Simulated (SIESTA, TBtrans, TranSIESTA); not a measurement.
# Ag chain with one Cl atom in line (relaxed at zero bias, lead layers held): electron transport, part 2 of 5

Aim: the current through Ag chain with one Cl atom in line (relaxed at zero bias, lead layers held) as the bias grows, with the potential solved under bias. The current runs along the third cell vector; the first and last atoms are layers of the leads.

SIESTA 5.4.2, TranSIESTA 5.4.2 and TBtrans 5.4.2; LDA, numerical atomic orbitals (DZP), PseudoDojo norm-conserving files converted to PSML; Green functions with half-infinite leads (the session's first sound run).

So far. Step 2 (Relaxation with the leads held): The path lists 6 of the run's 7 geometries; the energy of the last one is missing from the table. From the first geometry to the last the energy changes by -0.331 eV. Step 3 (Bulk run of the lead): SIESTA lists orbital radii in bohr. The longest on the lead's atoms, 6.78 bohr, is 3.59 Å, so two such orbitals overlap up to 7.17 Å; the nearest atoms of layers two apart are 10.64 Å apart.

### 4. The junction at zero bias

This step: LDA, numerical atomic orbitals (DZP), PseudoDojo norm-conserving files converted to PSML; open system by non-equilibrium Green functions (TranSIESTA 5.4.2).

System of this step: Ag chain with one Cl atom in line as built, then relaxed. The cell holds 11 atoms: 10 Ag and 1 Cl. Its edges and angles: a = 9.000 Å, b = 9.000 Å, c = 28.319 Å, α = 90.0°, β = 90.0°, γ = 90.0°. Regions: left electrode layer, 3 atoms (3 Ag); scattering region, 5 atoms (4 Ag and 1 Cl); right electrode layer, 3 atoms (3 Ag). Vacuum lies along a and b. The structure's axis is c.

Now the junction itself. A periodic cycle gives a start, then the density is found from Green functions with open boundaries, summed on a complex contour that starts below the deepest valence shell.

Input file DEV.fdf:

```
SystemLabel DEV
NumberOfAtoms 11
NumberOfSpecies 2
%block ChemicalSpeciesLabel
  1 47 Ag
  2 17 Cl
%endblock ChemicalSpeciesLabel
LatticeConstant 1.0 Ang
%block LatticeVectors
  9.000000 0.000000 0.000000
  0.000000 9.000000 0.000000
  0.000000 0.000000 28.318600
%endblock LatticeVectors
AtomicCoordinatesFormat Ang
%block AtomicCoordinatesAndAtomicSpecies
  4.500000 4.500000 1.330000 1
  4.500000 4.500000 3.990000 1
  4.500000 4.500000 6.650000 1
  4.500000 4.500000 9.216335 1
  4.500000 4.500000 11.798749 1
  4.500000 4.500000 14.159300 2
  4.500000 4.500000 16.519851 1
  4.500000 4.500000 19.102265 1
  4.500000 4.500000 21.668600 1
  4.500000 4.500000 24.328600 1
  4.500000 4.500000 26.988600 1
%endblock AtomicCoordinatesAndAtomicSpecies
XC.Functional LDA
XC.Authors PW92
PAO.BasisSize DZP
PAO.EnergyShift 0.01 Ry
PAO.SplitNorm 0.15
Mesh.Cutoff 300 Ry
ElectronicTemperature 300 K
Spin non-polarized
MaxSCFIterations 200
SCF.MustConverge true
SCF.DM.Tolerance 0.002
SCF.H.Tolerance 0.03 eV
TS.SCF.DM.Tolerance 0.0001
TS.SCF.H.Tolerance 2.205e-04 Ry
SCF.Mixer.Method Pulay
SCF.Mixer.Weight 0.1
SCF.Mixer.History 10
WriteMullikenPop 1
%block kgrid.MonkhorstPack
  1 0 0 0.0
  0 1 0 0.0
  0 0 6 0.0
%endblock kgrid.MonkhorstPack
%block TS.Elecs
  Left
  Right
%endblock TS.Elecs
%block TS.Elec.Left
  HS ELEC.TSHS
  DM-init bulk
  chemical-potential Left
  semi-inf-direction -A3
  electrode-position 1
  bulk true
  Eta 0.0001 eV
  Out-of-core true
  tbt.Out-of-core false
%endblock TS.Elec.Left
%block TS.Elec.Right
  HS ELEC.TSHS
  DM-init bulk
  chemical-potential Right
  semi-inf-direction +A3
  electrode-position end -1
  bulk true
  Eta 0.0001 eV
  Out-of-core true
  tbt.Out-of-core false
%endblock TS.Elec.Right
%block TS.ChemPots
  Left
  Right
%endblock TS.ChemPots
%block TS.ChemPot.Left
  mu V/2
  contour.eq
    begin
      C-Left
      T-Left
    end
%endblock TS.ChemPot.Left
%block TS.Contour.C-Left
  part circle
  from -110.0 eV + V/2 to -10 kT + V/2
  points 40
  method g-legendre
%endblock TS.Contour.C-Left
%block TS.Contour.T-Left
  part tail
  from prev to inf
  points 10
  method g-fermi
%endblock TS.Contour.T-Left
%block TS.ChemPot.Right
  mu -V/2
  contour.eq
    begin
      C-Right
      T-Right
    end
%endblock TS.ChemPot.Right
%block TS.Contour.C-Right
  part circle
  from -110.0 eV - V/2 to -10 kT - V/2
  points 40
  method g-legendre
%endblock TS.Contour.C-Right
%block TS.Contour.T-Right
  part tail
  from prev to inf
  points 10
  method g-fermi
%endblock TS.Contour.T-Right
TS.Elecs.Neglect.Principal true
TS.Contours.Eq.Pole 2.5 eV
%block TS.Contours.nEq
  neq
%endblock TS.Contours.nEq
%block TS.Contour.nEq.neq
  part line
  from -|V|/2 - 5 kT to |V|/2 + 5 kT
  delta 0.02 eV
  method mid-rule
%endblock TS.Contour.nEq.neq
SaveElectrostaticPotential true
DM.UseSaveDM true
SolutionMethod transiesta
TS.Voltage 0 eV
TS.SCF.dQ.Converge false
TS.Contours.nEq.Eta 0.005 eV
```

Started as:

```bash
$ OMP_NUM_THREADS=1 mpirun -n 4 siesta DEV.fdf > main.scf0.out
```

What it wrote:

```text
[set-up: chosen lines alone; mixer, timer, moment and ruler lines and repeats of a warning are left out throughout]
                           *  WELCOME TO SIESTA  *
reinit: Reading from file DEV.fdf
reinit: System Label: DEV
Semicore shell(s) with  8 electrons included in the valence for Ag
# WARNING: This information might be incomplete!
siesta: System type = chain
initatomlists: Number of atoms, orbitals, and projectors:     11   203   198
redata: Spin configuration                          = none
redata: Mesh Cutoff                                 =   300.0000 Ry
redata: Max. number of SCF Iter                     =      200
Total number of electrons:   197.000000
siesta: k-grid: Number of k-points = 4
ts: Voltage                                         =    0.0000 Volts
ts: Electronic temperature                          =  300.000000 K
ts: Solution method                                 =    BTD
ts:           >> Electrodes <<
ts: >> Left
ts:   Semi-infinite direction for electrode         = negative wrt. E3
ts:   Chemical shift                                =    0.000000 eV
ts:   Electronic temperature                        =  300.000000 K
ts:   Bulk H, S in electrode region                 =    T
ts: >> Right
ts:   Semi-infinite direction for electrode         = positive wrt. E3
ts:   Chemical shift                                =    0.000000 eV
ts:   Electronic temperature                        =  300.000000 K
ts:   Bulk H, S in electrode region                 =    T
ts:            >> Residual contour <<
ts:    Number of poles                              =   16
ts:          >> Equilibrium contour <<
 Left principal cell is perfect!
 Right principal cell is perfect!
Attempting to read DM, EDM from TSDE file... Failed...
Attempting to read DM from file... Failed...
transiesta: Initialization run using siesta
InitMesh: MESH = 96 x 96 x 300 = 2764800
InitMesh: Mesh cutoff (required, used) =   300.000   310.171 Ry
[...]
iscf     Eharris(eV)        E_KS(eV)     FreeEng(eV)     dDmax    Ef(eV) dHmax(eV)
   scf:    1   -42416.675627   -42524.498624   -42524.560770  1.660902 -2.355043 17.521684
   scf:    2   -42588.197753   -42561.690325   -42561.756308  1.001515 -3.438737 16.168009
   scf:    3   -42578.396521   -42573.972824   -42573.995980  0.598200 -4.287424  7.093352
   scf:    4   -42580.758139   -42577.844793   -42577.867193  0.199660 -4.407182  3.468043
   scf:    5   -42579.597271   -42578.932996   -42578.955044  0.120507 -4.519478  1.244771
   scf:    6   -42579.056751   -42579.027400   -42579.049378  0.046593 -4.565040  0.380667
   scf:    7   -42579.043156   -42579.037590   -42579.059649  0.016827 -4.579549  0.218564
   scf:    8   -42579.035542   -42579.037812   -42579.059841  0.010937 -4.619815  0.182235
   scf:    9   -42579.040782   -42579.039626   -42579.061701  0.005347 -4.624475  0.067628
   scf:   10   -42579.039946   -42579.040040   -42579.062145  0.005369 -4.628738  0.113885
   scf:   11   -42579.040408   -42579.040332   -42579.062407  0.001700 -4.631197  0.019706
SCF Convergence by DM+H criterion
max |DM_out - DM_in|         :     0.0016996009
max |H_out - H_in|      (eV) :     0.0197058009
SCF cycle converged after 11 iterations
[...]
*  WELCOME TO TRANSIESTA  *
[...]
transiesta: Initializing bulk DM in electrodes.
[...]
transiesta: Charge distribution, target =    197.00000
Total charge                  [Q]  :    197.08487
Device                        [D]  :     82.67915
Left                          [E1] :    56.63893
Left                 / device [C1] :     0.38339
Right                         [E2] :    56.63893
Right                / device [C2] :     0.38339
Other                         [O]  :      0.36107
Excess charge                [dQ]  :  8.48728E-02
ts-q:         D        E1        C1        E2        C2         dQ
ts-q:    83.008    56.639     0.366    56.639     0.366  0.380E+00
[...]
iscf     Eharris(eV)        E_KS(eV)     FreeEng(eV)     dDmax    Ef(eV) dHmax(eV)
ts-scf:    1   -50894.103782   -50891.363709   -50891.363709  0.164639 -4.631197  1.643665
ts-q:    82.812    56.639     0.362    56.639     0.362  0.176E+00
ts-scf:    2   -50888.188775   -50889.790626   -50889.790626  0.067866 -4.631197  0.717244
ts-q:    82.802    56.639     0.353    56.639     0.353  0.146E+00
ts-scf:    3   -50888.678915   -50889.236542   -50889.236542  0.019166 -4.631197  0.442959
ts-q:    82.773    56.639     0.342    56.639     0.342  0.955E-01
ts-scf:    4   -50887.662811   -50888.451678   -50888.451678  0.025944 -4.631197  0.118611
ts-q:    82.795    56.639     0.339    56.639     0.339  0.112E+00
ts-scf:    5   -50888.259483   -50888.357317   -50888.357317  0.007474 -4.631197  0.141822
ts-q:    82.659    56.639     0.337    56.639     0.337 -0.274E-01
ts-scf:    6   -50886.304618   -50887.352667   -50887.352667  0.048362 -4.631197  0.779707
ts-q:    82.769    56.639     0.338    56.639     0.338  0.832E-01
ts-scf:    7   -50888.830564   -50888.103363   -50888.103363  0.040891 -4.631197  0.055958
ts-q:    82.781    56.639     0.338    56.639     0.338  0.968E-01
ts-scf:    8   -50888.322483   -50888.213650   -50888.213650  0.005000 -4.631197  0.032150
ts-q:    82.780    56.639     0.338    56.639     0.338  0.959E-01
ts-scf:    9   -50888.231784   -50888.222675   -50888.222675  0.000770 -4.631197  0.029064
ts-q:    82.777    56.639     0.338    56.639     0.338  0.928E-01
ts-scf:   10   -50888.187699   -50888.205069   -50888.205069  0.001119 -4.631197  0.008325
ts-q:    82.777    56.639     0.338    56.639     0.338  0.928E-01
ts-scf:   11   -50888.203324   -50888.204195   -50888.204195  0.000048 -4.631197  0.009111
ts-q:    82.776    56.639     0.338    56.639     0.338  0.913E-01
ts-scf:   12   -50888.187699   -50888.195887   -50888.195887  0.000580 -4.631197  0.002067
ts-q:    82.776    56.639     0.338    56.639     0.338  0.914E-01
ts-scf:   13   -50888.195430   -50888.195663   -50888.195663  0.000041 -4.631197  0.001086
SCF Convergence by DM+H criterion
max |DM_out - DM_in|         :     0.0000407302
max |H_out - H_in|      (eV) :     0.0010861385
     Q(TS) - Q(dev)          :     0.0913636942
SCF cycle converged after 13 iterations
[...]
siesta: E_KS(eV) =           -42579.9381
[...]
Max    1.248441    constrained
[...]
Max    1.248441    constrained
[...]
transiesta: Charge distribution, target =    197.00000
Total charge                  [Q]  :    197.09136
Device                        [D]  :     82.77569
Left                          [E1] :    56.63893
Left                 / device [C1] :     0.33837
Right                         [E2] :    56.63893
Right                / device [C2] :     0.33837
Other                         [O]  :      0.36107
Excess charge                [dQ]  :  9.13637E-02
[...]
siesta: Final energy (eV):
siesta:  Band Struct. =   -6160.674875
siesta:       Kinetic =   14659.764879
siesta:       Hartree =   31890.336614
siesta:         Edftu =       0.000000
siesta:       Eso     =       0.000000
siesta:    Ext. field =       0.000000
siesta:         Exch. =   -5887.652507
siesta:         Corr. =    -495.894017
siesta:     Bulk bias =       0.000000
siesta:   Exch.-corr. =   -6383.546524
siesta:  Ion-electron =  -79228.964354
siesta:       Ion-ion =   -3517.528682
siesta:       Ekinion =       0.000000
siesta: D3 dispersion =       0.000000
siesta:         Total =  -42579.938066
ts:         E-dN  =       0.000000
ts:     Band Stru =   -2511.673261
ts:       Kinetic =    5958.227166
ts:      Ion-elec =  -78835.684237
ts:         Total =  -50888.195663
siesta:         Fermi =      -4.631197
siesta: Atomic forces (eV/Ang):
siesta:      1    0.000000    0.000000   -0.003984
siesta:      2   -0.000000    0.000000    0.065198
siesta:      3   -0.000000    0.000000    0.836268
siesta:      4   -0.000000    0.000000   -1.248441
siesta:      5   -0.000000    0.000000   -0.035867
siesta:      6    0.000000    0.000000    0.000000
siesta:      7    0.000000   -0.000000    0.035867
siesta:      8    0.000000   -0.000000    1.248441
siesta:      9    0.000000   -0.000000   -0.836268
siesta:     10    0.000000   -0.000000   -0.065198
siesta:     11   -0.000000    0.000000    0.003984
siesta: ----------------------------------------
siesta:    Tot    0.000000    0.000000   -0.000000
[...]
WARNING: BASIS_ENTHALPY and BASIS_HARRIS_ENTHALPY files are deprecated. They will be removed in future releases.
[...]
Mulliken Atomic Populations:
Atom #   charge [q] valence [e]  Species
     1    -0.000000   19.000000  Ag
     2    -0.000801   19.000801  Ag
     3     0.012149   18.987851  Ag
     4    -0.068647   19.068647  Ag
     5     0.068065   18.931935  Ag
     6    -0.112899    7.112899  Cl
     7     0.068065   18.931935  Ag
     8    -0.068647   19.068647  Ag
     9     0.012149   18.987851  Ag
    10    -0.000801   19.000801  Ag
    11     0.000000   19.000000  Ag
--------------------
 Total    -0.091364
[...]
dhscf: Vacuum level (max, mean) =    0.613070    0.194293 eV
[...]
Job completed
Job completed
```

Wall time 9.2 s (4 MPI ranks of Arm Neoverse V2, shared host); peak memory 1 GiB.

This step gave:

```yaml
orbitals: 203
excess_charge_of_the_open_region: 0.0914 e
```

The open region is not held to a fixed charge; it ends 0.091 electron over neutrality, which can shift levels.

### 5. T(E) at 0 V

This step: LDA, numerical atomic orbitals (DZP), PseudoDojo norm-conserving files converted to PSML; open system by non-equilibrium Green functions (TBtrans 5.4.2).

With the Hamiltonian fixed, the transmission follows on an energy grid along the real axis; no further self-consistency is needed.

Input file TBT.fdf:

```
TS.Voltage 0 eV
%block TBT.k
  1 0 0 0.0
  0 1 0 0.0
  0 0 1 0.0
%endblock TBT.k
%block TBT.Contour.line
  from -2.0125 eV to 2.0125 eV
  delta 0.025 eV
  method mid-rule
%endblock TBT.Contour.line
TBT.T.Bulk true
TBT.DOS.Gf true
TBT.T.Eig 3
TBT.Elecs.Eta 0.0001 eV
TBT.DOS.A true
TBT.Current.Orb true
%include DEV.fdf
```

Started as:

```bash
$ OMP_NUM_THREADS=1 mpirun -n 4 tbtrans TBT.fdf > main.tbt0.out
```

What it wrote:

```text
[set-up: chosen lines alone; mixer, timer, moment and ruler lines and repeats of a warning are left out throughout]
                           *  WELCOME TO TBtrans  *
reinit: Reading from file TBT.fdf
reinit: System Label: DEV
tbt: Number of transport k-points = 1
tbt: Electronic temperature (reference)             =  300.0000 K
tbt: No applied bias
tbt:           >> Electrodes <<
tbt: >> Left
tbt:   Chemical shift                               =    0.000000 eV
tbt:   Electronic temperature                       =  300.000000 K
tbt:   Electrode self-energy imaginary Eta          =  0.1000E-03 eV
tbt: >> Right
tbt:   Chemical shift                               =    0.000000 eV
tbt:   Electronic temperature                       =  300.000000 K
tbt:   Electrode self-energy imaginary Eta          =  0.1000E-03 eV
ts:              >> TBtrans contour <<
 Left principal cell is perfect!
 Right principal cell is perfect!
Region (5): [A]-device
  [ 4 -- 8 ]
  [ 1 -- 3 ]
  [ 4 -- 5 ]
  [ 9 -- 11 ]
  [ 7 -- 8 ]
Region (4): [TRI] device region
tbt: [memory] sum of electrode and sparse: 689.332 kB
tbt: Estimated file size of DEV.TBT.nc: 3.419 MB
[...]
Currents (ensure entire Fermi function window):
Left -> Right, V [V] / I [A]:  0.00000     V /  0.00000     A
Left -> Right, V [V] / P [W]:  0.00000     V /  0.00000     W
```

It took 1.5 s on 4 MPI ranks; peak memory 0.18 GiB.

Numbers from this step:

```yaml
transmission_at_the_fermi_level: 0.2151
open_channels_of_the_lead: 0.9996
conductance: 0.2155 G₀
thermopower: 8.243 μV/K
```

One spin; set to 0 where a lead has no channel. The transmission by energy, zero at the Fermi level:

```tsv
energy (eV)	transmission
-2.000	1.70
-1.800	2.21
-1.625	2.92
-1.600	2.90
-1.400	0.406
-1.200	0
-1.000	0.00606
-0.800	0.0336
-0.600	0.124
-0.400	0.250
-0.275	0.272
-0.200	0.264
0.000	0.215
0.200	0.174
0.400	0.151
0.600	0.141
0.800	0.139
1.000	0.142
1.200	0.150
1.400	0.161
1.600	0.174
1.800	0.188
2.000	0.203
```

Mulliken DOS an atom, one spin over height of the atomic layer and energy from the Fermi level.

Ten even steps from '_' (0.01 states/eV) to '@' (1.36 states/eV), each cell a mean:
```
__________
__________
__________
__________
__________
__________
__________
__________
__..__..__
....__....
....__....
::..__..::
==..__..==
++..__..++
++______++
--______--
::::++::::
__________
....__....
%%==++==%%
@@==**==@@
@@------@@
```
Columns: height of the atomic layer (Å) from 9.22 to 19.1; rows upwards: energy from the Fermi level (eV) from -2 to 2.

One spin. The open channels of the lead by energy, zero at the Fermi level:

```tsv
energy (eV)	open channels of the lead
-2.000	4.99
-1.900	3.00
-1.800	3.00
-1.700	3.00
-1.600	3.00
-1.500	1.01
-1.400	0.998
-1.300	8.2e-8
-1.200	6.8e-9
-1.100	4.6e-7
-1.000	0.998
-0.900	0.999
-0.800	0.999
-0.700	0.999
-0.600	0.999
-0.500	0.999
-0.400	1.000
-0.300	1.000
-0.200	1.000
-0.100	1.000
0.000	1.000
0.100	1.000
0.200	1.000
0.300	1.000
0.400	1.000
0.500	1.000
0.600	1.000
0.700	1.000
0.800	1.000
0.900	1.000
1.000	1.000
1.100	1.000
1.200	1.000
1.300	1.000
1.400	1.000
1.500	1.000
1.600	1.000
1.700	1.000
1.800	1.000
1.900	1.000
2.000	1.000
```

The density of states, device has structure finer than the step of the table below, so its rows give means over 0.1 eV, whole bins alone (the curve runs from -2 to 2 eV). Peaks (eV: height): -1.70: 6.07, -1.02: 7.89, -0.47: 2.11.

One spin; device region. Density of states, device against energy, zero at the Fermi level; means over each step:

```tsv
energy (eV)	density of states, device (states/eV)
-1.9	4.00
-1.8	4.40
-1.7	5.18
-1.6	4.92
-1.5	2.51
-1.4	1.15
-1.3	0.0268
-1.2	0.208
-1.1	0.0318
-1.0	2.30
-0.9	0.742
-0.8	1.11
-0.7	1.52
-0.6	1.89
-0.5	2.09
-0.4	2.06
-0.3	1.86
-0.2	1.59
-0.1	1.33
0.0	1.09
0.1	0.911
0.2	0.769
0.3	0.662
0.4	0.582
0.5	0.523
0.6	0.480
0.7	0.449
0.8	0.426
0.9	0.411
1.0	0.401
1.1	0.395
1.2	0.393
1.3	0.393
1.4	0.396
1.5	0.399
1.6	0.404
1.7	0.409
1.8	0.415
1.9	0.421
```

Eigenchannel transmission against energy, zero at the Fermi level:

```tsv
energy (eV)	channel 1	channel 2	channel 3
-2.000	0.958	0.370	0.370
-1.800	0.997	0.606	0.606
-1.600	0.999	0.999	0.907
-1.400	0.406	2.8e-7	2.8e-7
-1.200	5.9e-5	7.9e-9	7.9e-9
-1.000	0.00606	3.0e-8	3.0e-8
-0.800	0.0336	7.3e-11	7.3e-11
-0.600	0.124	5.9e-12	5.9e-12
-0.400	0.250	1.0e-12	1.0e-12
-0.200	0.264	2.8e-13	2.8e-13
0.000	0.215	1.2e-13	9.8e-14
0.200	0.174	1.2e-13	4.3e-14
0.400	0.151	1.1e-13	2.3e-14
0.600	0.141	1.1e-13	1.4e-14
0.800	0.139	1.1e-13	0
1.000	0.142	1.1e-13	0
1.200	0.150	1.0e-13	0
1.400	0.161	1.0e-13	0
1.600	0.174	9.8e-14	0
1.800	0.188	9.5e-14	0
2.000	0.203	9.2e-14	1.3e-14
```

The conductance is 0.215 G0. At the Fermi level one eigenchannel carries it, with T = 0.22. The thermopower is positive, since T(E) falls through the Fermi level. By hand: With G0 = 2e²/h = 77.48 µS, G = 0.215 × 77.48 µS = 16.7 µS, a resistance of 59.9 kΩ. Mott's formula S = −(π²k²T/3e) d ln T/dE has the factor 7.33 µV/K × eV at 300 K; T(−0.05 eV) = 0.2279 and T(+0.05 eV) = 0.2032 give a slope of -1.14 per eV and S ≈ 8.39 µV/K, against 8.24 from the full integral. The shot noise follows from the channels: F = ΣT(1 − T)/ΣT = 0.169 / 0.215 = 0.78.

(Part 2 of 5 ends here.)

[Logs are printed without paths, hosts, clocks, repeated set-up lines and the standing remarks that a program may print on its own settings, such as how far it seeks lower states.]

[Hosts, paths, dates, database ids (printed as entryN), source tags and the programs' standing remarks are cut or masked in the printed files.]

[The hand estimate by Mott's formula is printed only where it lies within 25 % of the full integral.]
